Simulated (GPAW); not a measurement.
**Dielectric function and optical constants of MgO (Periclase)**

Wanted: where MgO (Periclase) starts to absorb, how strongly, and its refractive index. The cell comes from an older database entry, whose edges can differ from later determinations, mostly by under a per cent.

Calculated with GPAW 26.7.0; DFT, LDA, plane-wave PAW (GPAW data sets), scalar-relativistic, RPA, optical limit.

The database entry behind the starting cell differs from later determinations by our own check (about 0.1 % long), so it need not match the best structure at ambient conditions.

## 1. The starting structure

It takes space group Fm-3m (No. 225, cubic). The conventional cell has a = 4.217 Å, b = 4.217 Å, c = 4.217 Å, α = 90.00°, β = 90.00°, γ = 90.00°. Mg has 6 O at 2.11 Å nearest. Nearest to O lie 6 Mg at 2.11 Å. Farther neighbours and most contacts between anions are not listed.

Coordinates:

```cif
data_structure
_symmetry_space_group_name_H-M 'P 1'
_symmetry_Int_Tables_number 1
_cell_length_a 2.9819
_cell_length_b 2.9819
_cell_length_c 2.9819
_cell_angle_alpha 60.000
_cell_angle_beta 60.000
_cell_angle_gamma 60.000
_cell_volume 18.75
loop_
_atom_site_label
_atom_site_type_symbol
_atom_site_fract_x
_atom_site_fract_y
_atom_site_fract_z
_atom_site_occupancy
Mg1 Mg 0.00000 0.00000 0.00000 1
O2 O 0.50000 0.50000 0.50000 1
```

## 2. Ground state

The self-consistent density comes first; it also tells whether there is a gap, which decides the occupations and the need for a Drude term.

This step: DFT, LDA, plane-wave PAW (GPAW data sets), scalar-relativistic, ground state (GPAW 26.7.0).

Contents of gs.py:

```python
from ase import Atoms
from ase.dft.bandgap import bandgap
from gpaw import GPAW, PW, FermiDirac

atoms = Atoms(['Mg', 'O'],
              cell=[[0.000000000000, 2.108500000000, 2.108500000000],
                    [2.108500000000, 0.000000000000, 2.108500000000],
                    [2.108500000000, 2.108500000000, 0.000000000000]],
              scaled_positions=[[0.000000000000, 0.000000000000, 0.000000000000],
                                [0.500000000000, 0.500000000000, 0.500000000000]],
              pbc=[True, True, True])
atoms.calc = GPAW(mode=PW(500), xc='LDA', kpts={'size': (9, 9, 9), 'gamma': True},
                  occupations=FermiDirac(0.05), maxiter=150, txt='gs.txt')
print('energy (eV)', atoms.get_potential_energy())
print('Fermi level (eV)', atoms.calc.get_fermi_level())
print('valence electrons', atoms.calc.get_number_of_electrons())
print('gap (eV)', bandgap(atoms.calc, output=None)[0])
print('direct gap (eV)', bandgap(atoms.calc, direct=True, output=None)[0])
atoms.calc.write('gs.gpw')
```

The run is started by

```bash
OMP_NUM_THREADS=1 python gs.py
```

Numbers of over 12 decimals in the logs are rounded to 6 here.

What it wrote:

```text
__  _  _
 | _ |_)|_||  |
 |__||  | ||/\| - 26.7.0

Versions:
  Python: 3.12.14
  ASE:    3.29.0
  Numpy:  2.5.5
  Scipy:  1.18.1
  Libxc:  7.0.0

Input parameters:
  mode=PW(ecut=500.0),
  kpts=MonkhorstPack(size=(9, 9, 9), gamma=True),
  maxiter=150,
  occupations=Occupations(name='fermi-dirac', width=0.05, fixmagmom=False),
  xc=XC(name='LDA')

Diagonalizing LCAO Hamiltonian
Converting LCAO to pw mode

              O

       Mg

Atoms  # Å, Bohr magnetons
|   | symbol |        x |        y |        z |    initial magnetic moments |
| 0 |     Mg | 0.000000 | 0.000000 | 0.000000 | ( 0.0000,  0.0000,  0.0000) |
| 1 |      O | 2.108500 | 2.108500 | 2.108500 | ( 0.0000,  0.0000,  0.0000) |

Unit cell  # Å
| periodic |        x |        y |        z |  lengths |    angles |
|      yes | 0.000000 | 2.108500 | 2.108500 | 2.981869 | 60.000000 |
|      yes | 2.108500 | 0.000000 | 2.108500 | 2.981869 | 60.000000 |
|      yes | 2.108500 | 2.108500 | 0.000000 | 2.981869 | 60.000000 |

Number of symmetries: 48
Symmetry operations  # r_c * U_cc + t_c -> r_c
|    | kind |            matrix            |
|  0 |  σ   |  1, 0, 0,  1, 0,-1,  1,-1, 0 |
|  1 |  C2  |  1, 0, 0,  1,-1, 0,  1, 0,-1 |
|  2 |  E   |  1, 0, 0,  0, 1, 0,  0, 0, 1 |
|  3 |  σ   |  1, 0, 0,  0, 0, 1,  0, 1, 0 |
|  4 |  C4  |  1, 0,-1,  1, 0, 0,  1,-1, 0 |
|  5 |  S6  |  1, 0,-1,  1,-1, 0,  1, 0, 0 |
|  6 |  σ   |  1, 0,-1,  0, 1,-1,  0, 0,-1 |
|  7 |  C3  |  1, 0,-1,  0, 0,-1,  0, 1,-1 |
|  8 |  S6  |  1,-1, 0,  1, 0, 0,  1, 0,-1 |
|  9 |  C4  |  1,-1, 0,  1, 0,-1,  1, 0, 0 |
| 10 |  C3  |  1,-1, 0,  0,-1, 1,  0,-1, 0 |
| 11 |  σ   |  1,-1, 0,  0,-1, 0,  0,-1, 1 |
| 12 |  σ   |  0, 1, 0,  1, 0, 0,  0, 0, 1 |
| 13 |  C4  |  0, 1, 0,  0, 1,-1, -1, 1, 0 |
| 14 |  C3  |  0, 1, 0,  0, 0, 1,  1, 0, 0 |
| 15 |  S6  |  0, 1, 0, -1, 1, 0,  0, 1,-1 |
| 16 |  C2  |  0, 1,-1,  1, 0,-1,  0, 0,-1 |
| 17 |  σ   |  0, 1,-1,  0, 1, 0, -1, 1, 0 |
| 18 |  S4  |  0, 1,-1,  0, 0,-1,  1, 0,-1 |
| 19 |  C4  |  0, 1,-1, -1, 1, 0,  0, 1, 0 |
| 20 |  C3  |  0, 0, 1,  1, 0, 0,  0, 1, 0 |
| 21 |  σ   |  0, 0, 1,  0, 1, 0,  1, 0, 0 |
| 22 |  S6  |  0, 0, 1,  0,-1, 1, -1, 0, 1 |
| 23 |  C4  |  0, 0, 1, -1, 0, 1,  0,-1, 1 |
| 24 |  S4  |  0, 0,-1,  1, 0,-1,  0, 1,-1 |
| 25 |  C3  |  0, 0,-1,  0, 1,-1,  1, 0,-1 |
| 26 |  C2  |  0, 0,-1,  0,-1, 0, -1, 0, 0 |
| 27 |  S6  |  0, 0,-1, -1, 0, 0,  0,-1, 0 |
| 28 |  S4  |  0,-1, 1,  1,-1, 0,  0,-1, 0 |
| 29 |  C4  |  0,-1, 1,  0, 0, 1, -1, 0, 1 |
| 30 |  C2  |  0,-1, 1,  0,-1, 0,  1,-1, 0 |
| 31 |  σ   |  0,-1, 1, -1, 0, 1,  0, 0, 1 |
| 32 |  C3  |  0,-1, 0,  1,-1, 0,  0,-1, 1 |
| 33 |  S6  |  0,-1, 0,  0, 0,-1, -1, 0, 0 |
| 34 |  S4  |  0,-1, 0,  0,-1, 1,  1,-1, 0 |
| 35 |  C2  |  0,-1, 0, -1, 0, 0,  0, 0,-1 |
| 36 |  C2  | -1, 1, 0,  0, 1, 0,  0, 1,-1 |
| 37 |  S6  | -1, 1, 0,  0, 1,-1,  0, 1, 0 |
| 38 |  S4  | -1, 1, 0, -1, 0, 1, -1, 0, 0 |
| 39 |  C3  | -1, 1, 0, -1, 0, 0, -1, 0, 1 |
| 40 |  S6  | -1, 0, 1,  0, 0, 1,  0,-1, 1 |
| 41 |  C2  | -1, 0, 1,  0,-1, 1,  0, 0, 1 |
| 42 |  C3  | -1, 0, 1, -1, 1, 0, -1, 0, 0 |
| 43 |  S4  | -1, 0, 1, -1, 0, 0, -1, 1, 0 |
| 44 |  C2  | -1, 0, 0,  0, 0,-1,  0,-1, 0 |
| 45 |  i   | -1, 0, 0,  0,-1, 0,  0, 0,-1 |
| 46 |  σ   | -1, 0, 0, -1, 1, 0, -1, 0, 1 |
| 47 |  C2  | -1, 0, 0, -1, 0, 1, -1, 1, 0 |

BZ-sampling:
  Number of BZ points: 729
  Number of IBZ points: 35

  Monkhorst-Pack size: [9, 9, 9]
  Monkhorst-Pack shift: [0, 0, 0]

K-points  # in reciprocal-cell coordinates
|     |                                coordinates |     weight |
|   0 | (  0.00000000,   0.00000000,   0.00000000) | 0.00137174 |
|   1 | (  0.11111111,   0.11111111,   0.00000000) | 0.00823045 |
|   2 | (  0.11111111,   0.11111111,   0.11111111) | 0.01097394 |
|   3 | (  0.22222222,   0.11111111,   0.11111111) | 0.01646091 |
|   4 | (  0.22222222,   0.22222222,   0.00000000) | 0.00823045 |
|   5 | (  0.22222222,   0.22222222,   0.11111111) | 0.03292181 |
|   6 | (  0.22222222,   0.22222222,   0.22222222) | 0.01097394 |
|   7 | (  0.33333333,   0.22222222,   0.11111111) | 0.03292181 |
|   8 | (  0.33333333,   0.22222222,   0.22222222) | 0.03292181 |
|   9 | (  0.33333333,   0.33333333,  -0.33333333) | 0.01646091 |
| ... |                                            |            |
|  34 | (  0.44444444,   0.44444444,   0.44444444) | 0.01097394 |

Plane wave coefficients: 531
Cutoff: 500.0 eV

Spin-components: 1 (collinear spins)
Bands:           12
Projectors:      10
Spin-degeneracy: 2
Datatype:        complex128

Parallelization:
  kpt:    1
  domain: 1
  band:   1

Density:
  Valence electrons: 16.0
  Components: 1
  Grid points: [16 16 16]
  Charge: 0.0  # |e|

Potential:
  Grid points: [16 16 16]

species:
  Mg:
    name:    Magnesium
    id:
    Z:       12.0
    valence: 10
    core:    2
    charge:  0.0  # [|e|]
    compensation charges:
      type: gauss
      rc: 0.33  # [Å]
      lmax: 2
    cutoffs:
      filter: 1.86  # [Å]
      core: 0.54  # [Å]
    projectors
    | kind |    occ | energy [eV] | rcut [Å] |
    |   2s |  2.000 |     -79.291 |    1.090 |
    |   3s |  2.000 |      -4.782 |    1.090 |
    |   2p |  6.000 |     -46.725 |    1.085 |
    |   3p |  0.000 |      -1.374 |    1.085 |
    |    d |        |       0.000 |    1.037 |

    Using partial waves for Mg as LCAO basis

  O:
    name:    Oxygen
    id:
    Z:       8.0
    valence: 6
    core:    2
    charge:  0.0  # [|e|]
    compensation charges:
      type: gauss
      rc: 0.21  # [Å]
      lmax: 2
    cutoffs:
      filter: 1.17  # [Å]
      core: 0.83  # [Å]
    projectors
    | kind |    occ | energy [eV] | rcut [Å] |
    |   2s |  2.000 |     -23.752 |    0.688 |
    |   2p |  4.000 |      -9.195 |    0.598 |
    |    s |        |       3.459 |    0.688 |
    |    p |        |      18.016 |    0.598 |
    |    d |        |       0.000 |    0.619 |

    Using partial waves for O as LCAO basis

Reference energy: -7455.138085  # eV

eigensolver:
  PPCG
  Converge bands: occupied
  niter=2

density mixing:
  MSR1-Mixer
  Pratt-step length: 0.05
  Maximum mixing coefficient: 0.75
  Old densities: 10
  SVD Regularization: 0.005
  Good broyden scale: 1.0
  Trust region scale: 1.0
  Backstep threshold: 4.0
  History deletion threshold: 6.0
  Fourier metric: weight=20.0, sigma=0.015

occupation numbers:
  Fermi-Dirac:
    width: 0.0500  # eV

poisson solver:
  ecut: 4000.0  # eV

xc functional:
  name: None

convergence criteria:
- Maximum [total energy] change in last 3 cyles: 0.0005 eV / valence electron
- Maximum integral of absolute [dens]ity change: 0.0001 electrons / valence electron
- Maximum integral of absolute [eigenst]ate change: 4e-08 eV^2 / valence electron
maximum number of iterations: 150

SCF iterations
|iter     |      energy | eigst |  dens |
|iter:   1||  -14.405258 | +0.05 |       |
|iter:   2||  -14.079551 | -2.15 | -1.00 |
|iter:   3||  -13.157770 | -1.17 | -1.05 |
|iter:   4||  -13.144504 | -3.43 | -1.59 |
|iter:   5||  -13.140796 | -3.46 | -1.87 |
|iter:   6||  -13.140800c| -5.87 | -3.06 |
|iter:   7||  -13.140805c| -6.78 | -3.46 |
|iter:   8||  -13.140805c| -8.33c| -4.50c|

Converged in 8 steps
SCF loop duration: 2.942 s (0.368 s/step)
Energy contributions relative to reference atoms: (reference = -7455.138085)

Energy contributions:
  Kinetic:           7.360948
  Coulomb:          -5.443695
  Zero:             -0.066178
  External:          0.000000
  Xc:              -14.991879
  Entropy:          -0.000000
  Spinorbit:         0.000000
  ----------------------------
  Free energy:     -13.140805
  Extrapolated:    -13.140805

dipole moment: (-6.096018, -6.096018, -6.096018)  # |e|*Ang

Fermi level: 5.423
Eigenvalues  # (at kpt = [0.000, 0.000, 0.000])
| band index |      eig [eV] | occ [0-2] |
|          0 |       -67.080 |     2.000 |
|          1 |       -34.499 |     2.000 |
|          2 |       -34.499 |     2.000 |
|          3 |       -34.499 |     2.000 |
|          4 |       -12.518 |     2.000 |
|          5 |         4.448 |     2.000 |
|          6 |         4.448 |     2.000 |
|          7 |         4.448 |     2.000 |
|          8 |         9.101 |     0.000 |
|          9 |        20.030 |     0.000 |
|         10 |        28.455 |     0.000 |
|         11 |        28.455 |     0.000 |

Gap: 4.653 eV
Transition (v -> c):
  (s=0, k=0, n=7, [0.00, 0.00, 0.00]) -> (s=0, k=0, n=8, [0.00, 0.00, 0.00])
No difference between direct/indirect transitions

--- standard output ---
energy (eV) -13.140805
Fermi level (eV) 5.422701
valence electrons 16.0
gap (eV) 4.652817
direct gap (eV) 4.652817
```

It took 4.8 s on 1 thread of Arm Neoverse V1, shared host; peak memory 0.13 GiB.

Numbers from this step:

```
energy                 : -13.14 eV
Fermi energy           : 5.423 eV
gap on the k-mesh      : 4.653 eV
direct gap on the mesh : 4.653 eV
electrons              : 16
```

There is a gap, 4.65 eV on this mesh (points off the mesh can give less), so no carriers' term is needed.

## 3. Bands for the response

The response needs many more empty bands than the density does.

This step: DFT, LDA, plane-wave PAW (GPAW data sets), scalar-relativistic, bands at fixed density (GPAW 26.7.0).

Contents of nscf.py:

```python
from ase.dft.bandgap import bandgap
from gpaw import GPAW, FermiDirac

calc = GPAW('gs.gpw').fixed_density(kpts={'size': (14, 14, 14), 'gamma': True}, nbands=26, convergence={'bands': 20},
                                    occupations=FermiDirac(0.001), txt='nscf.txt')
print('gap (eV)', bandgap(calc, output=None)[0])
print('direct gap (eV)', bandgap(calc, direct=True, output=None)[0])
print('top band over the Fermi level (eV)', min(calc.get_eigenvalues(kpt=k)[19] for k in range(len(calc.get_ibz_k_points()))) - calc.get_fermi_level())
calc.write('full.gpw', mode='all')
```

The run is started by

```bash
OMP_NUM_THREADS=1 python nscf.py
```

What it wrote:

```text
Diagonalizing LCAO Hamiltonian
Converting LCAO to pw mode
convergence criteria:
- Maximum integral of absolute [eigenst]ate change: 4e-08 eV^2 / valence electron
maximum number of iterations: 150

SCF iterations
|iter     |      energy | eigst |  dens |
|iter:   1||             | +2.88 |       |
|iter:   2||             | +0.91 |       |
|iter:   3||             | -1.12 |       |
|iter:   4||             | -3.25 |       |
|iter:   5||             | -5.12 |       |
|iter:   6||             | -7.13 |       |
|iter:   7||             | -8.09c|       |
SCF steps: 7
  __  _  _
 | _ |_)|_||  |
 |__||  | ||/\| - 26.7.0

Versions:
  Python: 3.12.14
  ASE:    3.29.0
  Numpy:  2.5.5
  Scipy:  1.18.1
  Libxc:  7.0.0

Input parameters:
  mode=PW(ecut=500.0),
  convergence={'bands': 20},
  gpts=array([16, 16, 16]),
  kpts=MonkhorstPack(size=(14, 14, 14), gamma=True),
  maxiter=150,
  nbands=26,
  occupations=Occupations(name='fermi-dirac', width=0.001, fixmagmom=False),
  parallel={},
  xc=XC(name='LDA')

--- standard output ---
gap (eV) 4.652817
direct gap (eV) 4.652817
top band over the Fermi level (eV) 31.334127
```

Wall time 17 s (1 thread); peak memory 0.16 GiB.

[end of part 1 of 2]

[Machine, clock and banner lines and Python warnings are left out of the logs.]

[Logs are printed without paths, hosts, clocks, repeated set-up lines and the standing remarks that a program may print on its own settings, such as how far it seeks lower states.]

[Hosts, paths, dates, database ids (printed as entryN), source tags and the programs' standing remarks are cut or masked in the printed files.]
